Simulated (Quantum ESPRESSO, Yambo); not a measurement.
Related calculations, starting from WO2 (2H monolayer).

The cell holds 3 atoms: 1 W and 2 O. Its edges and angles: a = 2.834 Å, b = 2.834 Å, c = 15.000 Å, α = 90.0°, β = 90.0°, γ = 120.0°. Vacuum lies along c.

```xyz
3
Lattice="2.8339 0.0000 0.0000 -1.4169 2.4542 0.0000 0.0000 0.0000 15.0000" Properties=species:S:1:pos:R:3
W     0.0000    1.6361    7.5000
O     1.4169    0.8181    8.7345
O     1.4169    0.8181    6.2655
```

The structure was relaxed with PBE. The runs that relaxed it are not among those shown. Spin-orbit coupling is left out unless a run names it.

Binding of the lowest exciton below the direct gap on several meshes. Program: Yambo 5.3.0.

```csv
run,100 / in-plane k points,binding (eV)
18×18×1,0.3086,0.850
12×12×1,0.6944,0.910
9×9×1,1.235,1.003
```

Fit the values against 100 / in-plane k points by a straight line and predict the withheld run, 15×15×1 (100 / in-plane k points = 0.4444). How good is the prediction?

Least squares: the means are x = 0.7459 and y = 0.921 eV; Σ(x − x̄)(y − ȳ) = 0.07203 and Σ(x − x̄)² = 0.4326, so the slope is 0.1665.

binding: 0.797 +0.1665 x eV, with an r.m.s. residual of 0.002 eV. It predicts 0.871 eV; the run gave 0.868 eV, a miss of −0.003 eV, 2 % of the range of the series. The prediction is good.

The intercept is a rough guide to the converged binding; the curve need not stay straight, and the window of bands is narrow.

Limits: not at the basis limit; no spin-orbit coupling.

Measured cost of this study's runs, whether or not they are used above (PBE, WO2, 3 atoms, cutoff 72 Ry), all on 4 MPI ranks of Arm Neoverse V2, shared host:

| program | run | k-mesh | bands | wall time |
| --- | --- | --- | --- | --- |
| Quantum ESPRESSO's pw.x | SCF | 12×12×1 | – | 11 s |
| Quantum ESPRESSO's pw.x | states at fixed density | 9×9×1 | 84 | 15 s |
| Quantum ESPRESSO's pw.x | states at fixed density | 12×12×1 | 31 | 6.9 s |
| Quantum ESPRESSO's pw.x | states at fixed density | 15×15×1 | 31 | 9.3 s |
| Quantum ESPRESSO's pw.x | states at fixed density | 18×18×1 | 31 | 13 s |

Each time is that of one step. Some steps read the files of earlier runs, which need not all be listed here.

[Paths, hosts, dates, memory and timing lines, banners, echoed tables and standing remarks are left out of the program output.]

[Logs are printed without paths, hosts, clocks, repeated set-up lines and the standing remarks that a program may print on its own settings, such as how far it seeks lower states.]

[Runs of the session that timed out or met a known fault of the program may be left out.]

[Hosts, paths, dates, database ids (printed as entryN), source tags and the programs' standing remarks are cut or masked in the printed files.]

[This study's Quantum ESPRESSO runs used version 7.5.]
